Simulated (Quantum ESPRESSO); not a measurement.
# 1T-SnS2, 1 layer, rectangular cell: a series in strain along the second axis, part 5 of 7

What law, if any, do the results for 1T-SnS2, 1 layer, rectangular cell follow against strain along the second axis?

Quantum ESPRESSO 7.5; plane-wave DFT, PBE, GBRV ultrasoft pseudopotentials.

So far. Step 3 (Relaxing the ions, -4 %): The relaxation lowers the energy by 3 meV an atom. Step 6 (Bands along a path, -4 %): Along this path the valence top lies near Γ and the conduction bottom at Γ.

### 7. Relaxing the ions, -3 %

File m1.relax.in:

```
&control
  prefix = 'm1.relax'
  outdir = './out'
  pseudo_dir = './pseudo'
  nstep = 40
  forc_conv_thr = 0.0003
  calculation = 'relax'
  tstress = .true.
/
&system
  ibrav = 0
  nat = 6
  ntyp = 2
  ecutwfc = 50
  ecutrho = 250
  occupations = 'smearing'
  smearing = 'fd'
  degauss = 0.002
/
&electrons
  conv_thr = 1e-09
  mixing_beta = 0.4
  electron_maxstep = 120
  mixing_mode = 'plain'
/
&ions
/
ATOMIC_SPECIES
  S   32.0600  s_pbe_v1.4.uspp.F.UPF
  Sn  118.7100  sn_pbe_v1.4.uspp.F.UPF
CELL_PARAMETERS angstrom
  3.67907694100000 0.00000000000000 0.00000000000000
  0.00000000000000 6.18101600456000 0.00000000000000
  0.00000000000000 0.00000000000000 16.81516684300000
ATOMIC_POSITIONS crystal
  S   0.500000000000 0.166717881100 0.411624901900
  S   0.000000000100 0.666717886100 0.411624856900
  Sn  0.000000000000 0.000000000000 0.500000000000
  Sn  0.500000000000 0.500000000000 0.500000000000
  S   0.000000000000 0.333282113900 0.588375143100
  S   0.500000000000 0.833282118900 0.588375098100
K_POINTS automatic
  8 4 1 0 0 0
```

On the command line:

```bash
$ OMP_NUM_THREADS=1 mpirun -n 4 pw.x -nk 2 -in m1.relax.in > m1.relax.out
```

What it wrote:

```text
[banner, memory and clock lines left out]
Program PWSCF v.7.5 starts
[...]
Message from routine setup:
[...]
number of electrons       =        52.00
     number of Kohn-Sham states=           31
     kinetic-energy cutoff     =      50.0000  Ry
     charge density cutoff     =     250.0000  Ry
[...]
number of k points=    15  Fermi-Dirac smearing, width (Ry)=  0.0020
[...]
Dense  grid:   172331 G-vectors     FFT dimensions: (  36,  60, 160)
[...]
negative rho (up, down):  2.573E-04 0.000E+00
     Starting wfcs are   34 randomized atomic wfcs
[...]
negative rho (up, down):  1.069E-04 0.000E+00
[...]
estimated scf accuracy    <       1.06995650 Ry
[...]
negative rho (up, down):  2.033E-04 0.000E+00
[...]
estimated scf accuracy    <       0.16180965 Ry
[...]
negative rho (up, down):  3.139E-04 0.000E+00
[...]
estimated scf accuracy    <       0.01845726 Ry
[...]
negative rho (up, down):  3.937E-04 0.000E+00
[...]
estimated scf accuracy    <       0.00451647 Ry
[...]
negative rho (up, down):  4.233E-04 0.000E+00
[...]
estimated scf accuracy    <       0.00265512 Ry
[...]
negative rho (up, down):  4.399E-04 0.000E+00
[...]
estimated scf accuracy    <       0.00013616 Ry
[...]
negative rho (up, down):  4.447E-04 0.000E+00
[...]
estimated scf accuracy    <       0.00011582 Ry
[...]
negative rho (up, down):  4.472E-04 0.000E+00
[...]
estimated scf accuracy    <       0.00001177 Ry
[...]
negative rho (up, down):  4.487E-04 0.000E+00
[...]
estimated scf accuracy    <       0.00000020 Ry
[...]
negative rho (up, down):  4.497E-04 0.000E+00
[...]
estimated scf accuracy    <       0.00000162 Ry
[...]
negative rho (up, down):  4.503E-04 0.000E+00
[...]
estimated scf accuracy    <       0.00000007 Ry
[...]
negative rho (up, down):  4.507E-04 0.000E+00
[...]
estimated scf accuracy    <       0.00000003 Ry
[...]
negative rho (up, down):  4.509E-04 0.000E+00
[...]
estimated scf accuracy    <          1.6E-09 Ry
[...]
negative rho (up, down):  4.510E-04 0.000E+00
[...]
estimated scf accuracy    <          1.0E-09 Ry
[...]
negative rho (up, down):  4.512E-04 0.000E+00
[...]
the Fermi energy is    -1.4498 ev
!    total energy              =    -415.04139912 Ry
     estimated scf accuracy    <          2.7E-10 Ry
     smearing contrib. (-TS)   =      -0.00000000 Ry
     internal energy E=F+TS    =    -415.04139912 Ry
[...]
one-electron contribution =   -1408.73654593 Ry
     hartree contribution      =     718.38423325 Ry
     xc contribution           =    -119.97562290 Ry
     ewald contribution        =     395.28653646 Ry
     convergence has been achieved in  15 iterations
     negative rho (up, down):  4.512E-04 0.000E+00
[...]
Total force =     0.016881     Total SCF correction =     0.000049
[...]
negative rho (up, down):  4.512E-04 0.000E+00
[...]
negative rho (up, down):  4.502E-04 0.000E+00
[...]
negative rho (up, down):  4.502E-04 0.000E+00
[...]
estimated scf accuracy    <       0.00000706 Ry
[...]
negative rho (up, down):  4.504E-04 0.000E+00
[...]
estimated scf accuracy    <       0.00000125 Ry
[...]
negative rho (up, down):  4.505E-04 0.000E+00
[...]
estimated scf accuracy    <       0.00000017 Ry
[...]
negative rho (up, down):  4.505E-04 0.000E+00
[...]
estimated scf accuracy    <       0.00000002 Ry
[...]
negative rho (up, down):  4.505E-04 0.000E+00
[...]
estimated scf accuracy    <          1.9E-09 Ry
[...]
negative rho (up, down):  4.505E-04 0.000E+00
[...]
the Fermi energy is    -1.2525 ev
!    total energy              =    -415.04165065 Ry
     estimated scf accuracy    <          3.0E-10 Ry
     smearing contrib. (-TS)   =      -0.00000000 Ry
     internal energy E=F+TS    =    -415.04165065 Ry
[...]
one-electron contribution =   -1407.08047768 Ry
     hartree contribution      =     717.56062099 Ry
     xc contribution           =    -119.96590072 Ry
     ewald contribution        =     394.44410677 Ry
     convergence has been achieved in   6 iterations
     negative rho (up, down):  4.505E-04 0.000E+00
[...]
Total force =     0.012921     Total SCF correction =     0.000043
[...]
negative rho (up, down):  4.505E-04 0.000E+00
[...]
negative rho (up, down):  4.494E-04 0.000E+00
[...]
negative rho (up, down):  4.495E-04 0.000E+00
[...]
estimated scf accuracy    <       0.00000860 Ry
[...]
negative rho (up, down):  4.496E-04 0.000E+00
[...]
estimated scf accuracy    <       0.00000152 Ry
[...]
negative rho (up, down):  4.497E-04 0.000E+00
[...]
estimated scf accuracy    <       0.00000021 Ry
[...]
negative rho (up, down):  4.498E-04 0.000E+00
[...]
estimated scf accuracy    <       0.00000002 Ry
[...]
negative rho (up, down):  4.498E-04 0.000E+00
[...]
estimated scf accuracy    <          2.6E-09 Ry
[...]
negative rho (up, down):  4.498E-04 0.000E+00
[...]
estimated scf accuracy    <          4.3E-10 Ry
[...]
negative rho (up, down):  4.498E-04 0.000E+00
[...]
estimated scf accuracy    <          6.1E-11 Ry
[...]
negative rho (up, down):  4.498E-04 0.000E+00
[...]
estimated scf accuracy    <          3.7E-11 Ry
[...]
negative rho (up, down):  4.498E-04 0.000E+00
[...]
the Fermi energy is    -1.2747 ev
!    total energy              =    -415.04185056 Ry
     estimated scf accuracy    <          4.2E-13 Ry
     smearing contrib. (-TS)   =      -0.00000000 Ry
     internal energy E=F+TS    =    -415.04185056 Ry
[...]
one-electron contribution =   -1405.26421826 Ry
     hartree contribution      =     716.65748333 Ry
     xc contribution           =    -119.95527131 Ry
     ewald contribution        =     393.52015567 Ry
     convergence has been achieved in   9 iterations
     negative rho (up, down):  4.498E-04 0.000E+00
[...]
Total force =     0.008621     Total SCF correction =     0.000000
[...]
negative rho (up, down):  4.498E-04 0.000E+00
[...]
negative rho (up, down):  4.482E-04 0.000E+00
[...]
negative rho (up, down):  4.482E-04 0.000E+00
[...]
estimated scf accuracy    <       0.00002000 Ry
[...]
negative rho (up, down):  4.484E-04 0.000E+00
[...]
estimated scf accuracy    <       0.00000349 Ry
[...]
negative rho (up, down):  4.486E-04 0.000E+00
[...]
estimated scf accuracy    <       0.00000056 Ry
[...]
negative rho (up, down):  4.487E-04 0.000E+00
[...]
estimated scf accuracy    <       0.00000006 Ry
[...]
negative rho (up, down):  4.487E-04 0.000E+00
[...]
estimated scf accuracy    <          6.6E-09 Ry
[...]
negative rho (up, down):  4.487E-04 0.000E+00
[...]
estimated scf accuracy    <          1.3E-09 Ry
[...]
negative rho (up, down):  4.487E-04 0.000E+00
[...]
estimated scf accuracy    <          1.0E-10 Ry
[...]
negative rho (up, down):  4.487E-04 0.000E+00
[...]
estimated scf accuracy    <          2.8E-11 Ry
[...]
negative rho (up, down):  4.487E-04 0.000E+00
[...]
the Fermi energy is    -1.2971 ev
!    total energy              =    -415.04200206 Ry
     estimated scf accuracy    <          1.2E-12 Ry
     smearing contrib. (-TS)   =      -0.00000000 Ry
     internal energy E=F+TS    =    -415.04200206 Ry
[...]
one-electron contribution =   -1402.55157602 Ry
     hartree contribution      =     715.30837295 Ry
     xc contribution           =    -119.93944009 Ry
     ewald contribution        =     392.14064110 Ry
     convergence has been achieved in   9 iterations
     negative rho (up, down):  4.487E-04 0.000E+00
[...]
Total force =     0.002375     Total SCF correction =     0.000002
[...]
negative rho (up, down):  4.487E-04 0.000E+00
[...]
negative rho (up, down):  4.481E-04 0.000E+00
[...]
negative rho (up, down):  4.481E-04 0.000E+00
[...]
estimated scf accuracy    <       0.00000256 Ry
[...]
negative rho (up, down):  4.482E-04 0.000E+00
[...]
estimated scf accuracy    <       0.00000047 Ry
[...]
negative rho (up, down):  4.483E-04 0.000E+00
[...]
estimated scf accuracy    <       0.00000005 Ry
[...]
negative rho (up, down):  4.483E-04 0.000E+00
[...]
estimated scf accuracy    <          9.5E-09 Ry
[...]
negative rho (up, down):  4.483E-04 0.000E+00
[...]
estimated scf accuracy    <          9.2E-10 Ry
[...]
negative rho (up, down):  4.483E-04 0.000E+00
[...]
estimated scf accuracy    <          1.8E-10 Ry
[...]
negative rho (up, down):  4.483E-04 0.000E+00
[...]
estimated scf accuracy    <          1.9E-11 Ry
[...]
negative rho (up, down):  4.483E-04 0.000E+00
[...]
the Fermi energy is    -1.2993 ev
!    total energy              =    -415.04201427 Ry
     estimated scf accuracy    <          3.7E-12 Ry
     smearing contrib. (-TS)   =      -0.00000000 Ry
     internal energy E=F+TS    =    -415.04201427 Ry
[...]
one-electron contribution =   -1401.59156769 Ry
     hartree contribution      =     714.83090187 Ry
     xc contribution           =    -119.93383995 Ry
     ewald contribution        =     391.65249149 Ry
     convergence has been achieved in   8 iterations
     negative rho (up, down):  4.483E-04 0.000E+00
[...]
Total force =     0.000839     Total SCF correction =     0.000002
[...]
negative rho (up, down):  4.483E-04 0.000E+00
[...]
negative rho (up, down):  4.483E-04 0.000E+00
[...]
negative rho (up, down):  4.483E-04 0.000E+00
[...]
estimated scf accuracy    <       0.00000003 Ry
[...]
negative rho (up, down):  4.483E-04 0.000E+00
[...]
estimated scf accuracy    <          7.4E-09 Ry
[...]
negative rho (up, down):  4.483E-04 0.000E+00
[...]
estimated scf accuracy    <          5.3E-10 Ry
[...]
negative rho (up, down):  4.483E-04 0.000E+00
[...]
estimated scf accuracy    <          2.0E-10 Ry
[...]
negative rho (up, down):  4.483E-04 0.000E+00
[...]
estimated scf accuracy    <          1.1E-10 Ry
[...]
negative rho (up, down):  4.483E-04 0.000E+00
[...]
the Fermi energy is    -1.2992 ev
!    total energy              =    -415.04201499 Ry
     estimated scf accuracy    <          6.1E-12 Ry
     smearing contrib. (-TS)   =      -0.00000000 Ry
     internal energy E=F+TS    =    -415.04201499 Ry
[...]
one-electron contribution =   -1401.55886051 Ry
     hartree contribution      =     714.81461365 Ry
     xc contribution           =    -119.93363562 Ry
     ewald contribution        =     391.63586749 Ry
     convergence has been achieved in   6 iterations
     negative rho (up, down):  4.483E-04 0.000E+00
[...]
Total force =     0.000769     Total SCF correction =     0.000004
[...]
negative rho (up, down):  4.483E-04 0.000E+00
[...]
WARNING: bfgs curvature condition failed, Theta= 0.937
[...]
negative rho (up, down):  4.483E-04 0.000E+00
[...]
negative rho (up, down):  4.483E-04 0.000E+00
[...]
estimated scf accuracy    <       0.00000004 Ry
[...]
negative rho (up, down):  4.483E-04 0.000E+00
[...]
estimated scf accuracy    <          9.3E-09 Ry
[...]
negative rho (up, down):  4.483E-04 0.000E+00
[...]
estimated scf accuracy    <          6.9E-10 Ry
[...]
negative rho (up, down):  4.483E-04 0.000E+00
[...]
estimated scf accuracy    <          7.3E-11 Ry
[...]
negative rho (up, down):  4.483E-04 0.000E+00
[...]
estimated scf accuracy    <          1.4E-11 Ry
[...]
negative rho (up, down):  4.483E-04 0.000E+00
[...]
the Fermi energy is    -1.2991 ev
!    total energy              =    -415.04201577 Ry
     estimated scf accuracy    <          1.4E-12 Ry
     smearing contrib. (-TS)   =      -0.00000000 Ry
     internal energy E=F+TS    =    -415.04201577 Ry
[...]
one-electron contribution =   -1401.55625908 Ry
     hartree contribution      =     714.81331945 Ry
     xc contribution           =    -119.93360293 Ry
     ewald contribution        =     391.63452678 Ry
     convergence has been achieved in   6 iterations
     negative rho (up, down):  4.483E-04 0.000E+00
[...]
Total force =     0.000672     Total SCF correction =     0.000001
[...]
negative rho (up, down):  4.483E-04 0.000E+00
[...]
negative rho (up, down):  4.483E-04 0.000E+00
[...]
negative rho (up, down):  4.483E-04 0.000E+00
[...]
estimated scf accuracy    <       0.00000009 Ry
[...]
negative rho (up, down):  4.483E-04 0.000E+00
[...]
estimated scf accuracy    <       0.00000002 Ry
[...]
negative rho (up, down):  4.483E-04 0.000E+00
[...]
estimated scf accuracy    <          1.5E-09 Ry
[...]
negative rho (up, down):  4.483E-04 0.000E+00
[...]
estimated scf accuracy    <          3.4E-10 Ry
[...]
negative rho (up, down):  4.483E-04 0.000E+00
[...]
estimated scf accuracy    <          1.8E-11 Ry
[...]
negative rho (up, down):  4.483E-04 0.000E+00
[...]
the Fermi energy is    -1.2987 ev
!    total energy              =    -415.04201675 Ry
     estimated scf accuracy    <          3.4E-12 Ry
     smearing contrib. (-TS)   =      -0.00000000 Ry
     internal energy E=F+TS    =    -415.04201675 Ry
[...]
one-electron contribution =   -1401.57464715 Ry
     hartree contribution      =     714.82244698 Ry
     xc contribution           =    -119.93368264 Ry
     ewald contribution        =     391.64386606 Ry
     convergence has been achieved in   6 iterations
     negative rho (up, down):  4.483E-04 0.000E+00
[...]
Total force =     0.000514     Total SCF correction =     0.000002
[...]
negative rho (up, down):  4.483E-04 0.000E+00
[...]
```

Wall time 6.6 min (4 MPI ranks of Arm Neoverse V1, shared host); peak memory 1 GiB; 26 min of CPU time.

Step by step:

```
step  energy less that of the first step (eV)  largest force (eV/Å)
   1                                   0.0000                0.2170
   2                                  -0.0034                0.1661
   3                                  -0.0061                0.1108
   4                                  -0.0082                0.0305
   5                                  -0.0084                0.0108
   6                                  -0.0084                0.0099
   7                                  -0.0084                0.0086
   8                                  -0.0084                0.0066
```

The atoms that moved most (Å):

```
atom     dx      dy      dz  length
  S1  0.000  -0.005  -0.019   0.020
  S6  0.000   0.005   0.019   0.020
  S2  0.000  -0.005  -0.019   0.020
  S5  0.000   0.005   0.019   0.020
```

Final coordinates:

```xyz
6
Lattice="3.6791 0.0000 0.0000 0.0000 6.1810 0.0000 0.0000 0.0000 16.8152" Properties=species:S:1:pos:R:3
S     1.8395    1.0258    6.9025
S     0.0000    4.1163    6.9025
Sn    0.0000    0.0000    8.4076
Sn    1.8395    3.0905    8.4076
S     0.0000    2.0647    9.9127
S     1.8395    5.1552    9.9127
```

The relaxation lowers the energy by 1 meV an atom.

Read from the output:

```
free energy  : -5646.9343 eV
Fermi energy : -1.299 eV
```

### 8. Ground state, -3 %

File m1.scf.in:

```
&control
  prefix = 'm1.scf'
  outdir = './out'
  pseudo_dir = './pseudo'
  calculation = 'scf'
  tprnfor = .true.
/
&system
  ibrav = 0
  nat = 6
  ntyp = 2
  ecutwfc = 40
  ecutrho = 200
  occupations = 'smearing'
  smearing = 'fd'
  degauss = 0.002
  nbnd = 30
/
&electrons
  conv_thr = 1e-09
  mixing_beta = 0.4
  electron_maxstep = 120
  mixing_mode = 'plain'
/
ATOMIC_SPECIES
  S   32.0600  s_pbe_v1.4.uspp.F.UPF
  Sn  118.7100  sn_pbe_v1.4.uspp.F.UPF
CELL_PARAMETERS angstrom
  3.67907694100000 0.00000000000000 0.00000000000000
  0.00000000000000 6.18101600456000 0.00000000000000
  0.00000000000000 0.00000000000000 16.81516684300000
ATOMIC_POSITIONS crystal
  S   0.500000000000 0.165960877300 0.410489794200
  S   0.000000000100 0.665960876500 0.410489783400
  Sn  0.000000000000 0.000000000000 0.500000000000
  Sn  0.500000000000 0.500000000000 0.500000000000
  S   0.000000000000 0.334039123500 0.589510216600
  S   0.500000000000 0.834039122700 0.589510205800
K_POINTS automatic
  8 4 1 0 0 0
```

On the command line:

```bash
$ OMP_NUM_THREADS=1 mpirun -n 4 pw.x -nk 2 -in m1.scf.in > m1.scf.out
```

What it wrote:

```text
[banner, memory and clock lines left out]
Program PWSCF v.7.5 starts
[...]
Message from routine setup:
[...]
number of electrons       =        52.00
     number of Kohn-Sham states=           30
     kinetic-energy cutoff     =      40.0000  Ry
     charge density cutoff     =     200.0000  Ry
[...]
number of k points=    15  Fermi-Dirac smearing, width (Ry)=  0.0020
[...]
Dense  grid:   123325 G-vectors     FFT dimensions: (  32,  54, 144)
[...]
negative rho (up, down):  2.783E-04 0.000E+00
     Starting wfcs are   34 randomized atomic wfcs
[...]
negative rho (up, down):  8.853E-06 0.000E+00
[...]
estimated scf accuracy    <       1.07057270 Ry
[...]
negative rho (up, down):  7.052E-07 0.000E+00
[...]
estimated scf accuracy    <       0.17048024 Ry
[...]
negative rho (up, down):  1.836E-06 0.000E+00
[...]
estimated scf accuracy    <       0.01936051 Ry
[...]
negative rho (up, down):  3.677E-05 0.000E+00
[...]
estimated scf accuracy    <       0.00495827 Ry
[...]
negative rho (up, down):  4.885E-05 0.000E+00
[...]
estimated scf accuracy    <       0.00365273 Ry
[...]
negative rho (up, down):  6.044E-05 0.000E+00
[...]
estimated scf accuracy    <       0.00014142 Ry
[...]
negative rho (up, down):  6.395E-05 0.000E+00
[...]
estimated scf accuracy    <       0.00012217 Ry
[...]
negative rho (up, down):  6.648E-05 0.000E+00
[...]
estimated scf accuracy    <       0.00001126 Ry
[...]
negative rho (up, down):  6.829E-05 0.000E+00
[...]
estimated scf accuracy    <       0.00000021 Ry
[...]
negative rho (up, down):  6.938E-05 0.000E+00
[...]
estimated scf accuracy    <       0.00000124 Ry
[...]
negative rho (up, down):  7.012E-05 0.000E+00
[...]
estimated scf accuracy    <       0.00000025 Ry
[...]
negative rho (up, down):  7.057E-05 0.000E+00
[...]
estimated scf accuracy    <       0.00000015 Ry
[...]
negative rho (up, down):  7.083E-05 0.000E+00
[...]
estimated scf accuracy    <       0.00000002 Ry
[...]
negative rho (up, down):  7.099E-05 0.000E+00
[...]
estimated scf accuracy    <          3.1E-09 Ry
[...]
negative rho (up, down):  7.123E-05 0.000E+00
[...]
the Fermi energy is    -1.2545 ev
!    total energy              =    -415.02917030 Ry
     estimated scf accuracy    <          4.8E-10 Ry
     smearing contrib. (-TS)   =      -0.00000000 Ry
     internal energy E=F+TS    =    -415.02917030 Ry
[...]
one-electron contribution =   -1401.56739225 Ry
     hartree contribution      =     714.83052587 Ry
     xc contribution           =    -119.93616995 Ry
     ewald contribution        =     391.64386603 Ry
     convergence has been achieved in  15 iterations
     negative rho (up, down):  7.123E-05 0.000E+00
[...]
Total force =     0.000664     Total SCF correction =     0.000066
[...]
```

Elapsed: 54 s, on 4 MPI ranks; peak memory 0.62 GiB; 3.6 min of CPU time.

Read from the output:

| Quantity | Value |
| --- | --- |
| free energy | -5646.7595 eV |
| Fermi energy | -1.254 eV |
| valence top, on the run's zero | -2.005 eV |
| conduction bottom, on the run's zero | -0.6433 eV |
| gap by band count | 1.362 eV |

(Part 5 of 7 ends here.)

[Logs are printed without paths, hosts, clocks, repeated set-up lines and the standing remarks that a program may print on its own settings, such as how far it seeks lower states.]

[Hosts, paths, dates, database ids (printed as entryN), source tags and the programs' standing remarks are cut or masked in the printed files.]

[Maps of the electrostatic potential energy from the unnamed code leave out the sawtooth potential of an applied field or a dipole correction, so their vacuum need not be flat; planar profiles and work functions include it.]
